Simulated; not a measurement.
# Simulated STM of Pd(110)-(3x1)-Au surface alloy, part 3 of 3

Aim: Tersoff-Hamann images and vacuum spectra of Pd(110)-(3x1)-Au surface alloy.

Plane-wave DFT, PBE, built-in PAW (the session's first sound run).

So far, work function, upper face (eV): step 2 (relaxing the slab) 4.90.

## 3. Band densities for the images (continued)

Level of this step: plane-wave DFT, PBE, built-in PAW; Tersoff-Hamann images.

Band density in the cb plane at fractional x = 0.000, with atoms of Pd and Au within 0.2 Å of it.

Ten steps, logarithmic in the rise over the least value, from '0' (0.0 Å⁻³) to '9' (2.5 Å⁻³), each cell a mean:
```
00125899963248887414799974200000000000000000
00124677742136775312577753100000000000000000
00012344321013332101234432100000000000000000
00012222210011221100112221100000000000000000
00013454421023443200123322100000000000000000
00124688752146776410255543100000000000000000
00125899963258998511467654210000000000000000
00125899963258998511467654210000000000000000
00124788852147887410356543100000000000000000
00013455431024554200123322100000000000000000
00012222210011221100111221100000000000000000
00012333320012332101233332100000000000000000
00124577642135665212467653100000000000000000
00125799963247887413799974200000000000000000
00135899973258997424799974210000000000000000
00125798863247887413799874200000000000000000
00023566541135664212466643100000000000000000
00012333210012322100223321100000000000000000
00012332210012222100122221100000000000000000
00013565531124554212456542100000000000000000
00124788862247886313688864200000000000000000
00135899973258987424799974210000000000000000
```
Columns run along c (16.0 Å, from fractional 0.27 to 0.97 of the cell), rows up along b (8.3 Å). Atoms in or near the plane, at fractional coordinates: Pd at (0.37, 0.00), Pd at (0.37, 0.33), Pd at (0.37, 0.67), Pd at (0.50, 0.00), Pd at (0.50, 0.33), Pd at (0.50, 0.67), Pd at (0.62, 0.00), Pd at (0.62, 0.33), Au at (0.62, 0.67).

By hand: a state at energy E under a flat barrier decays with κ = 0.512 √(barrier in eV) Å⁻¹. For the window at +0.2 V the mean barrier is 4.90 − (+0.10) = 4.80 eV, so κ = 1.12 Å⁻¹ for states at the zone centre; the fit gives 1.16 Å⁻¹. It is larger, as for states with momentum along the surface, which decay faster.

Over the biases and setpoints the corrugation runs from 0.18 to 0.88 Å.

## 4. A changed input

A run with a changed input: it repeats the earlier run that gave the images with kpoints.mp_grid.grid from [16, 8, 1] to [4, 2, 1]; its output block differs too.

input.yaml reads:

```yaml
crystal:
  lattice:
    - [3.89, 0.0, 0.0]
    - [0.0, 8.2519361364, 0.0]
    - [0.0, 0.0, 22.8012907576]
  atoms:
    - { symbol: Pd, position: [0.0, 1.7e-09, 0.3727859133] }
    - { symbol: Pd, position: [0.0, 0.3333333317, 0.3727859133] }
    - { symbol: Pd, position: [0.0, 0.6666666667, 0.3727859133] }
    - { symbol: Pd, position: [0.5, 0.1666666667, 0.4331036692] }
    - { symbol: Pd, position: [0.5, 0.5000000017, 0.4331036692] }
    - { symbol: Pd, position: [0.5, 0.8333333317, 0.4331036692] }
    - { symbol: Pd, position: [0.0, 4.12516e-05, 0.4950694372] }
    - { symbol: Pd, position: [0.0, 0.3332920817, 0.4950694372] }
    - { symbol: Pd, position: [0.0, 0.6666666667, 0.4955398644] }
    - { symbol: Pd, position: [0.5, 0.1666666667, 0.5586846464] }
    - { symbol: Pd, position: [0.5, 0.4996656886, 0.5593645557] }
    - { symbol: Pd, position: [0.5, 0.8336676447, 0.5593645557] }
    - { symbol: Pd, position: [0.0, 0.0016022743, 0.6164856363] }
    - { symbol: Pd, position: [0.0, 0.331731059, 0.6164856363] }
    - { symbol: Au, position: [0.0, 0.6666666667, 0.6217840364] }
kpoints:
  mp_grid: { grid: [4, 2, 1] }
hamiltonian:
  xc: pbe
scf:
  occupations: { method: fermi_dirac, width: 0.05 }
  convergence: { dr2_threshold: 1.0e-09 }
  n_extra_bands: 30
efield:
  axis: 3
  dipole_correction: true
  ramp_position: 0.97
  ramp_width: 0.06
output:
  band_densities: [{ e_range: [-0.7, 0] }, { e_range: [0, 0.7] }]
  write_potential: true
  write_density: true
  volumetric_format: npy
```

The run is started by

```console
$ dft run input.yaml --threads 4 --pin off --max-ram 6144MiB --backend cpu --events-out ev --progress --plain --runs-dir out
```

Numbers of over 12 decimals in the logs are rounded to 6 here.

Output:

```text
[...]
Crystal: 15 atoms, lattice volume = 731.922 Å³
Basis set: ecut = 420 eV, 14311 PW (Γ)
Bands: 166, of which v1, the nominal top of the filled ones, is band 136 counted from 1 (135 counted from 0)
Symmetry: 4 space group operations
[...]
k-points: 6 of 8
[...]
SCF iter   1: F=—  HF=-110763.533461 eV  |F-HF|=—  |Δ(HF+E_count)|=         —  Δρ=9.58e-3  dr2=3.54e0  ethr=1.77e-3  p=-0.006 e·Å  D=-1.48e-3 V/Å  ΔV_dip=0.03 eV  dr2_dipole=5.72e-1  V_vac-E_F(+/−)=4.65/4.62 eV  ⟨swp⟩=7.7  Hψ=4296  notcnv=0  defer=21
[...]
SCF iter  16: F=-110763.421527 eV  HF=-110763.421527 eV  |F-HF|=3.35e-10  |Δ(HF+E_count)|=   1.48e-9  Δρ=1.10e-7  dr2=2.42e-10  ethr=1.00e-12  p=-0.031 e·Å  D=-7.60e-3 V/Å  ΔV_dip=0.17 eV  dr2_dipole=1.05e-11  V_vac-E_F(+/−)=4.92/4.75 eV  ⟨swp⟩=14.2  Hψ=3659  notcnv=0
SCF 1 converged in 16 iterations: F = -110763.421527 eV  dr2 = 2.42e-10
[...]
SCF converged after 16 iterations
Free energy (F): -110763.421527 eV
[...]
Internal energy: -110763.184753 eV  (E = F + TS)
E sigma→0 (E₀):  -110763.303140 eV
Entropy (-TS):   -0.236774 eV (-15.785 meV/atom)
Fermi energy:    2.667329 eV
Dipole field:    D = -0.007602 V/Å  (p = -0.030747 e·Å, saw-weighted, corrected)
Work function:   Φ+ = 4.9225 eV   Φ− = 4.7491 eV
[...]
--- Band table (eV; the first three rows and the last of 6) ---
  k-point 0: bands = [... 132 lower, 2.5027, 2.5363, 2.5469, 2.5876, 2.7481, 2.7957, 2.8271, 2.8525, ... 26 higher]
  k-point 1: bands = [... 132 lower, 2.5166, 2.5640, 2.7361, 2.7729, 2.8032, 2.9168, 2.9352, 3.1650, ... 26 higher]
  k-point 2: bands = [... 132 lower, 2.4243, 2.4391, 2.5416, 2.5691, 2.5707, 2.6845, 2.7670, 3.0248, ... 26 higher]
  k-point 5: bands = [... 132 lower, 2.7141, 2.7500, 2.7531, 2.8096, 2.9266, 3.1097, 3.1598, 3.8360, ... 26 higher]
--- Band densities, each state counted as filled ---
  window                                       electrons  max residual (eV)  cut levels
  e_range: [-0.7, 0]                           26.250000             2.2e-6           0
  e_range: [0, 0.7]                             8.750000             2.8e-5           0
```

It took 18 s on 4 threads of Intel Xeon Platinum 8488C (Sapphire Rapids), shared host; peak memory 2.3 GiB.

```csv
quantity,this run,earlier run,difference
"work function, upper face (eV)",4.922,4.901,0.021
"work function, lower face (eV)",4.749,4.733,0.016
dipole along the normal (e·Å),-0.03075,-0.02984,-9.1e-4
decay constant at -0.7 V (Å⁻¹),1.310,1.303,0.0069
"corrugation at -0.7 V, setpoint from 2.5 Å (Å)",0.7256,0.7208,0.0048
decay constant at +0.7 V (Å⁻¹),1.105,1.097,0.0079
"corrugation at +0.7 V, setpoint from 2.5 Å (Å)",0.7311,0.6488,0.082
```

What moves beyond 0.01 in its unit (for the dipole 0.5 % and 5e-5 e·Å, for corrugations under 0.1 Å a tenth of their size): corrugation at +0.7 V, setpoint from 2.5 Å (+0.0824 Å), dipole along the normal (-0.000909 e·Å), work function, upper face (+0.0215 eV) and work function, lower face (+0.0164 eV).

The change shows in the results, which are not taken further.

## 5. Varying the input

Another changed input: it repeats the earlier run that gave the images with efield.dipole_correction from true to false and efield.amplitude to 0.1; its output block differs too.

input.yaml: that of step 4 with these lines changed.

```diff
@@ -22,3 +22,3 @@
 kpoints:
-  mp_grid: { grid: [4, 2, 1] }
+  mp_grid: { grid: [16, 8, 1] }
 hamiltonian:
@@ -31,5 +31,6 @@
   axis: 3
-  dipole_correction: true
+  dipole_correction: false
   ramp_position: 0.97
   ramp_width: 0.06
+  amplitude: 0.1
 output:
```

Output:

```text
[...]
Crystal: 15 atoms, lattice volume = 731.922 Å³
Basis set: ecut = 420 eV, 14311 PW (Γ)
Bands: 166, of which v1, the nominal top of the filled ones, is band 136 counted from 1 (135 counted from 0)
Symmetry: 4 space group operations
[...]
k-points: 45 of 128
[...]
SCF iter   1: F=—  HF=-110763.716876 eV  |F-HF|=—  |Δ(HF+E_count)|=         —  Δρ=1.67e-2  dr2=1.96e1  ethr=1.77e-3  p=-0.006 e·Å  V_vac-E_F(+/−)=5.65/3.57 eV  ⟨swp⟩=8.0  Hψ=33001  notcnv=0  defer=333
[...]
SCF iter  16: F=-110763.365328 eV  HF=-110763.365328 eV  |F-HF|=3.64e-10  |Δ(HF+E_count)|=   1.75e-8  Δρ=2.42e-7  dr2=8.54e-10  ethr=1.00e-12  p=0.186 e·Å  V_vac-E_F(+/−)=5.78/3.80 eV  ⟨swp⟩=17.2  Hψ=30392  notcnv=0
SCF 1 converged in 16 iterations: F = -110763.365328 eV  dr2 = 8.54e-10
[...]
SCF converged after 16 iterations
Free energy (F): -110763.365328 eV
[...]
Internal energy: -110763.090192 eV  (E = F + TS)
E sigma→0 (E₀):  -110763.227760 eV
Entropy (-TS):   -0.275136 eV (-18.342 meV/atom)
Fermi energy:    2.675802 eV
Dipole field:    D = 0.045997 V/Å  (p = 0.186050 e·Å, saw-weighted)
Work function:   not extracted (applied field tilts the vacuum); planar V_es + V_field profile in the machine report
[...]
--- Band table (eV; the first three rows and the last of 45) ---
  k-point 0: bands = [... 132 lower, 2.5027, 2.5409, 2.5455, 2.5820, 2.7636, 2.8078, 2.8371, 2.8598, ... 26 higher]
  k-point 1: bands = [... 132 lower, 2.4888, 2.5977, 2.7342, 2.7963, 2.8171, 2.8577, 2.8796, 2.8913, ... 26 higher]
  k-point 2: bands = [... 132 lower, 2.5507, 2.6394, 2.7276, 2.7346, 2.7548, 2.8908, 2.9179, 2.9524, ... 26 higher]
  k-point 44: bands = [... 132 lower, 2.7180, 2.7511, 2.7604, 2.8114, 2.9286, 3.1128, 3.1627, 3.8382, ... 26 higher]
--- Band densities, each state counted as filled ---
  window                                       electrons  max residual (eV)  cut levels
  e_range: [-0.7, 0]                           26.281250             2.9e-6           0
  e_range: [0, 0.7]                             8.515625             3.8e-4           0
```

Run time: 2.5 min. Hardware: 4 threads; peak memory 4.8 GiB; 9.9 min of CPU time.

```
                                      quantity  this run  earlier run  difference
                 dipole along the normal (e·Å)    0.1861     -0.02984        0.22
                decay constant at -0.7 V (Å⁻¹)     1.354        1.303       0.051
corrugation at -0.7 V, setpoint from 2.5 Å (Å)    0.7052       0.7208      -0.016
                decay constant at +0.7 V (Å⁻¹)     1.156        1.097       0.058
corrugation at +0.7 V, setpoint from 2.5 Å (Å)    0.6365       0.6488      -0.012
```

The applied field differs between the two, so the dipoles differ in any case.

With the dipole correction off, the periodic images add a field of their own to the typed one.

Besides the dipole, what moves beyond 0.01 in its unit (for the dipole 0.5 % and 5e-5 e·Å, for corrugations under 0.1 Å a tenth of their size): decay constant at +0.7 V (+0.0581 Å⁻¹), decay constant at -0.7 V (+0.0514 Å⁻¹), corrugation at -0.7 V, setpoint from 2.5 Å (-0.0156 Å) and corrugation at +0.7 V, setpoint from 2.5 Å (-0.0123 Å).

These numbers are not those of the isolated slab.

## 6. Results

* work function: 4.90 eV
* filled states, sample bias -0.2 V, setpoint the mean density at 2.5 Å: corrugation 0.88 Å, highest over Pd
* filled states, sample bias -0.2 V, setpoint the mean density at 4 Å: corrugation 0.45 Å, highest over Pd
* filled states, sample bias -0.7 V, setpoint the mean density at 2.5 Å: corrugation 0.72 Å, highest over Pd
* filled states, sample bias -0.7 V, setpoint the mean density at 4 Å: corrugation 0.31 Å, highest over Pd
* filled states, sample bias -1.5 V, setpoint the mean density at 2.5 Å: corrugation 0.61 Å, highest over Au
* filled states, sample bias -1.5 V, setpoint the mean density at 4 Å: corrugation 0.28 Å, highest over Au
* empty states, sample bias +0.2 V, setpoint the mean density at 2.5 Å: corrugation 0.73 Å, highest over Au
* empty states, sample bias +0.2 V, setpoint the mean density at 4 Å: corrugation 0.41 Å, highest over Au
* empty states, sample bias +0.7 V, setpoint the mean density at 2.5 Å: corrugation 0.65 Å, highest over Au
* empty states, sample bias +0.7 V, setpoint the mean density at 4 Å: corrugation 0.29 Å, highest over Au
* empty states, sample bias +1.5 V, setpoint the mean density at 2.5 Å: corrugation 0.54 Å, highest over Au
* empty states, sample bias +1.5 V, setpoint the mean density at 4 Å: corrugation 0.18 Å, highest over Au

**Reading.** The bright spots lie over Pd or, by bias and height, over Au in the filled states and over Au in the empty states, with corrugations from 0.18 to 0.88 Å. Between 3 and 5 Å the density falls as exp(−2κz) with κ from 1.10 to 1.31 Å⁻¹, so the current drops by a factor of 9.0 to 14 per ångström. The Tersoff-Hamann model takes an s-wave tip and leaves out forces between tip and sample. Images nearer than 3 Å are at the edge of what it can describe. The in-plane cell was held at the value typed in, not relaxed. Spin-orbit coupling is left out, which matters for the bands of elements this heavy.

[Logs are printed without paths, hosts, clocks, repeated set-up lines and the standing remarks that a program may print on its own settings, such as how far it seeks lower states.]

[Hosts, paths, dates, database ids (printed as entryN), source tags and the programs' standing remarks are cut or masked in the printed files.]
